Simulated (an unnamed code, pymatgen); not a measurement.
**Powder patterns of BaTiBH with pymatgen**

Wanted: positions, intensities and indices of the lines of BaTiBH. The structure is made up (other elements in a known structure type) and was relaxed with DFT (PBE) in that symmetry; it need not be stable.

Library: pymatgen 2026.9.24; kinematic powder X-ray diffraction, neutral independent atoms without anomalous dispersion, Lorentz-polarisation factor of an unpolarised beam without monochromator.

## Run 1: X-rays of λ = 1 Å

File sample.cif:

```cif
data_sample
_cell_length_a 3.70782
_cell_length_b 3.70782
_cell_length_c 6.18632
_cell_angle_alpha 90.0000
_cell_angle_beta 90.0000
_cell_angle_gamma 120.0000
_space_group_name_H-M_alt 'P3m1'
_space_group_IT_number 156
loop_
_space_group_symop_operation_xyz
  'x,y,z'
  '-y,x-y,z'
  '-x+y,-x,z'
  '-y,-x,z'
  '-x+y,y,z'
  'x,x-y,z'
loop_
_atom_site_label
_atom_site_type_symbol
_atom_site_fract_x
_atom_site_fract_y
_atom_site_fract_z
_atom_site_occupancy
  Ba1 Ba 0.000000 0.000000 0.12688 1
  Ti1 Ti 0.333333 0.666667 0.57686 1
  B1 B 0.666667 0.333333 0.46683 1
  H1 H 0.666667 0.333333 0.68183 1
```

File run.py:

```python
from pymatgen.analysis.diffraction.xrd import XRDCalculator
from pymatgen.io.cif import CifParser

s = CifParser("sample.cif", occupancy_tolerance=1.01).parse_structures(primitive=False)[0]
print(s.composition.formula, "|", len(s), "sites | density %.3f g/cm^3" % s.density)
calc = XRDCalculator(wavelength=1, debye_waller_factors={"Ba": 0.23, "Ti": 0.23, "B": 0.46, "H": 0.36})
pat = calc.get_pattern(s, two_theta_range=(2, 50))
print("2theta      d       I   hkl x multiplicity")
for tt, d, i, hkls in zip(pat.x, pat.d_hkls, pat.y, pat.hkls):
    if i >= 2:
        print("%7.3f %7.4f %7.2f  " % (tt, d, i) + " ".join("(" + " ".join(map(str, h["hkl"])) + ")x%d" % h["multiplicity"] for h in hkls))
```

```console
$ python run.py
```

```text
Ba1 Ti1 B1 H1 | 4 sites | density 4.442 g/cm^3
2theta      d       I   hkl x multiplicity
  9.272  6.1863   25.57  (0 0 0 1)x2
 17.916  3.2111   29.93  (1 0 -1 0)x6
 18.605  3.0932   23.31  (0 0 0 2)x2
 20.208  2.8500  100.00  (1 0 -1 1)x12
 25.941  2.2277   28.74  (1 0 -1 2)x12
 28.065  2.0621    3.55  (0 0 0 3)x2
 31.293  1.8539   19.44  (2 -1 -1 0)x6
 32.706  1.7759    7.38  (2 -1 -1 1)x12
 33.496  1.7351   20.62  (1 0 -1 3)x12
 36.290  1.6055    4.44  (2 0 -2 0)x6
 36.653  1.5902   20.03  (2 -1 -1 2)x12
 37.536  1.5540   16.52  (2 0 -2 1)x12
 37.724  1.5466    2.29  (0 0 0 4)x2
 41.082  1.4250    7.35  (2 0 -2 2)x12
 42.058  1.3934    8.39  (1 0 -1 4)x12
 42.529  1.3787    6.12  (2 -1 -1 3)x12
 46.493  1.2668    7.20  (2 0 -2 3)x12
 48.658  1.2137    3.52  (3 -1 -2 0)x12
 49.647  1.1910   13.02  (3 -1 -2 1)x24
 49.798  1.1876    5.48  (2 -1 -1 4)x12
```

Run time: 1.4 s on 4 threads of Arm Neoverse V1, with other jobs on the host, peak memory 0.17 GiB.

20 lines are printed; the strongest is 101 at 20.21° (d = 2.850 Å).

**Reading.** The cell of run 1 is trigonal, P3m1. In the true structure no condition holds for general hkl: the lattice is primitive. The space group sets no further condition on zones or rows. Absences alone leave P3, P-3, P312, P321, P3m1, P31m, P-31m, P-3m1, P6, P-6, P6/m, P622, P6mm, P-6m2, P-62m and P6/mmm; intensities must choose among them. pymatgen writes hexagonal indices with four numbers and prints one member of each family of equal d, which need not be the member that the centring allows; its multiplicities count absent members too.

[Logs are printed without paths, hosts, clocks, repeated set-up lines and the standing remarks that a program may print on its own settings, such as how far it seeks lower states.]

[A formula made up here can match a known compound.]
